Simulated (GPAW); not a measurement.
# 3d dopants in AlN: moments across the series

One cation of AlN is replaced by one 3d element after another. What moment does each carry?

Main program and level: GPAW 26.7.0; PBE; plane waves with GPAW's PAW setups, scalar-relativistic.

## 1. The starting structure

Symmetry: P3m1, No. 156, trigonal system. Conventional cell: a = 6.224 Å, b = 6.224 Å, c = 9.964 Å, α = 90.00°, β = 90.00°, γ = 120.00°. Ti has 4 N at 1.89 to 1.90 Å nearest. N has 1 Ti at 1.89 Å and 3 Al at 1.89 to 1.90 Å nearest. Nearest to Al lie 4 N at 1.89 to 1.90 Å. N has 4 Al at 1.89 to 1.90 Å nearest. Nearest to N lie 4 Al at 1.89 to 1.90 Å. Model cell: substitutional dopants on the host's lattice, its constants typed without a cited source, atoms not relaxed. Farther neighbours and most contacts between anions are not listed.

This is the first member shown.

## 2. The first member

This run shows input and output; the others differ as the table says.

order1.py reads:

```python
import json
import numpy as np
from ase import Atoms
from ase.parallel import paropen, parprint
from gpaw import GPAW

atoms = Atoms(['Ti', 'N', 'Al', 'N', 'Al', 'N', 'Al', 'N', 'Al', 'N', 'Al', 'N', 'Al', 'N', 'Al', 'N', 'Al', 'N', 'Al', 'N', 'Al', 'N', 'Al', 'N', 'Al', 'N', 'Al', 'N', 'Al', 'N', 'Al', 'N'],
    cell=[[6.224, 0.0, 0.0],
         [-3.112, 5.390142, 0.0],
         [0.0, 0.0, 9.964]],
    scaled_positions=[[0.0, 0.0, 0.0],
         [0.166667, 0.333333, 0.059],
         [0.166667, 0.333333, 0.25],
         [0.0, 0.0, 0.309],
         [0.0, 0.0, 0.5],
         [0.166667, 0.333333, 0.559],
         [0.166667, 0.333333, 0.75],
         [0.0, 0.0, 0.809],
         [0.0, 0.5, 0.0],
         [0.166667, 0.833333, 0.059],
         [0.166667, 0.833333, 0.25],
         [0.0, 0.5, 0.309],
         [0.0, 0.5, 0.5],
         [0.166667, 0.833333, 0.559],
         [0.166667, 0.833333, 0.75],
         [0.0, 0.5, 0.809],
         [0.5, 0.0, 0.0],
         [0.666667, 0.333333, 0.059],
         [0.666667, 0.333333, 0.25],
         [0.5, 0.0, 0.309],
         [0.5, 0.0, 0.5],
         [0.666667, 0.333333, 0.559],
         [0.666667, 0.333333, 0.75],
         [0.5, 0.0, 0.809],
         [0.5, 0.5, 0.0],
         [0.666667, 0.833333, 0.059],
         [0.666667, 0.833333, 0.25],
         [0.5, 0.5, 0.309],
         [0.5, 0.5, 0.5],
         [0.666667, 0.833333, 0.559],
         [0.666667, 0.833333, 0.75],
         [0.5, 0.5, 0.809]],
    pbc=True,
    magmoms=[1.0, 0.0, 0.0, 0.0, 0.0, 0.0, 0.0, 0.0, 0.0, 0.0, 0.0, 0.0, 0.0, 0.0, 0.0, 0.0, 0.0, 0.0, 0.0, 0.0, 0.0, 0.0, 0.0, 0.0, 0.0, 0.0, 0.0, 0.0, 0.0, 0.0, 0.0, 0.0])
atoms.calc = GPAW(mode={'name': 'pw', 'ecut': 600},
    xc='PBE',
    kpts={'size': (5, 5, 3), 'gamma': True},
    occupations={'name': 'fermi-dirac', 'width': 0.05},
    convergence={'density': 1e-05, 'energy': 1e-05},
    maxiter=200,
    mixer={'name': 'pulay', 'beta': 0.05, 'nmaxold': 6, 'weight': 50},
    symmetry={'tolerance': 1e-4},
    txt='order1.txt')
e = atoms.get_potential_energy(force_consistent=True)
res = {'free_energy': e, 'energy_sigma0': atoms.get_potential_energy(), 'fermi_energy': atoms.calc.get_fermi_level()}
res['moments'] = atoms.get_magnetic_moments().tolist()
res['total'] = atoms.get_magnetic_moment()
parprint('site moments (muB):', np.round(res['moments'], 3))
parprint(f"total moment: {res['total']:.3f} muB")
parprint(f'free energy: {e:.6f} eV')
atoms.calc.write('order1.gpw')
with paropen('results.json', 'w') as f:
    json.dump(res, f)
```

Run with:

```
$ OMP_NUM_THREADS=1 mpirun -n 4 gpaw python order1.py > order1.log
```

The program printed:

```text
site moments (muB): [ 0.594 -0.006  0.003  0.001  0.     0.     0.006 -0.003  0.013 -0.006
  0.003  0.001  0.001  0.     0.006  0.     0.013 -0.     0.001  0.001
  0.001  0.001  0.002  0.     0.013 -0.006  0.003  0.001  0.001  0.
  0.006  0.   ]
total moment: 0.991 muB
free energy: -235.830740 eV

--- order1.txt ---
Input parameters:
  mode=PW(ecut=600),
  convergence={'density': 1e-05, 'energy': 1e-05},
  kpts=MonkhorstPack(size=(5, 5, 3), gamma=True),
  maxiter=200,
  mixer=Pulay(name='pulay', nmaxold=6, beta=0.05, weight=50, sigma=0.015, g_ss=None),
  occupations=Occupations(name='fermi-dirac', width=0.05),
  symmetry=Symmetry(tolerance=0.0001),
  xc=XC(name='PBE')

Diagonalizing LCAO Hamiltonian
Converting LCAO to pw mode

          Al     Al
         N      N
           NAl    NAl
          N      N
            N      N
         Al     Al
           Al     Al
         NAl    NAl
            Al     Al
          NN     NN

         Al N   Al N
           Ti     Al

Atoms  # Å, Bohr magnetons
|    | symbol |         x |        y |        z |    initial magnetic moments |
|----|--------|-----------|----------|----------|-----------------------------|
|  0 |     Ti |  0.000000 | 0.000000 | 0.000000 | ( 0.0000,  0.0000,  1.0000) |
|  1 |      N |  0.000003 | 1.796712 | 0.587876 | ( 0.0000,  0.0000,  0.0000) |
|  2 |     Al |  0.000003 | 1.796712 | 2.491000 | ( 0.0000,  0.0000,  0.0000) |
|  3 |      N |  0.000000 | 0.000000 | 3.078876 | ( 0.0000,  0.0000,  0.0000) |
|  4 |     Al |  0.000000 | 0.000000 | 4.982000 | ( 0.0000,  0.0000,  0.0000) |
[...]
Zero:             -0.308961
  External:          0.000000
  Xc:             -278.481934
  Entropy:          -0.025542
  Spinorbit:         0.000000
  ----------------------------
  Free energy:    -235.830740
  Extrapolated:   -235.817969

dipole moment: (-72.233700, -89.066215, -96.460290)  # |e|*Ang

Total magnetic moment: (0.000000, 0.000000, 0.990669)

Local magnetic moments
|        x |        y |         z |
|----------|----------|-----------|
| 0.000000 | 0.000000 |  0.593557 |  # Ti   0
| 0.000000 | 0.000000 | -0.006085 |  # N    1
| 0.000000 | 0.000000 |  0.003493 |  # Al   2
| 0.000000 | 0.000000 |  0.000561 |  # N    3
| 0.000000 | 0.000000 |  0.000494 |  # Al   4
[...]
| 0.000000 | 0.000000 |  0.001233 |  # Al  28
| 0.000000 | 0.000000 |  0.000227 |  # N   29
| 0.000000 | 0.000000 |  0.006201 |  # Al  30
| 0.000000 | 0.000000 |  0.000079 |  # N   31

Fermi level: 10.476
Eigenvalues  # (at kpt = [0.000, 0.000, 0.000])
| band index |      eig [eV] | occ [0-1] |      eig [eV] | occ [0-1] |
|------------|---------------|-----------|---------------|-----------|
|          0 |       -47.875 |     1.000 |       -47.217 |     1.000 |
|        ... |               |           |               |           |
|         62 |         5.616 |     1.000 |         5.621 |     1.000 |
|         63 |         5.747 |     1.000 |         5.754 |     1.000 |
|         64 |         5.748 |     1.000 |         5.754 |     1.000 |
|         65 |         6.019 |     1.000 |         6.022 |     1.000 |
[...]
|         74 |        11.540 |     0.000 |        11.589 |     0.000 |
|         75 |        11.540 |     0.000 |        11.589 |     0.000 |
|         76 |        11.717 |     0.000 |        11.779 |     0.000 |
|        ... |               |           |               |           |
|         86 |        13.894 |     0.000 |        14.094 |     0.000 |

No gap
No difference between direct/indirect transitions

[key lines of the parts left out:]
Converged in 28 steps
```

It took 5.5 min on 4 MPI ranks of Arm Neoverse V2, shared host; peak memory 2.2 GiB.

After 28 cycles the largest moment stands at 0.594 μB.

## 3. The series

All use a 5×5×3 mesh. Each dopant starts with a moment; a run without spin polarisation gives the energy that the moment gains.

| dopant | moment in its sphere (μB) | net moment (μB a cell) | largest moment elsewhere (μB) | gain by spin polarisation (meV) |
| --- | --- | --- | --- | --- |
| Ti | +0.59 | 0.99 | +0.01 | 98 |
| V | +1.64 | 2.00 | +0.01 | 713 |
| Cr | +2.48 | 3.00 | +0.02 | 891 |
| Mn | +3.29 | 4.00 | +0.02 | 937 |
| Fe | +3.62 | 5.00 | +0.08 | 1082 |
| Co | +2.61 | 3.96 | +0.09 | 461 |
| Ni | +1.72 | 3.00 | +0.10 | 492 |
| Cu | +0.75 | 1.99 | +0.10 | 139 |

## 4. Summary of results

```yaml
largest_net_moment: 5.00 μB (Fe)
within_0p02_of_a_whole_number_of_mu_b: Ti 0.99, V 2.00, Cr 3.00, Mn 4.00, Fe 5.00, Ni 3.00, Cu 1.99
no_settled_moment: none
```

What this shows: The net moment is largest for Fe, 5.00 μB; every dopant keeps a moment. Ti, V, Cr, Mn, Fe, Ni and Cu give a whole number of μB, as a fixed count of unpaired electrons does. Each dopant had one start, so another spin state can lie lower; in so small a cell the dopant levels widen into bands, and with the smearing this can quench a moment. The atoms were not relaxed, which can shift moments and couplings. Trends hold for the rows shown; the series may have further members. Spin–orbit coupling is left out.

[Logs and program files are shortened in this print: banners, set-up blocks, solver, clock and traceback lines can be left out without a mark of their own.]

[Logs are printed without paths, hosts, clocks, repeated set-up lines and the standing remarks that a program may print on its own settings, such as how far it seeks lower states.]

[Hosts, paths, dates, database ids (printed as entryN), source tags and the programs' standing remarks are cut or masked in the printed files.]

[Where a cell is said to come from a database of computed structures, the database is the Materials Project.]
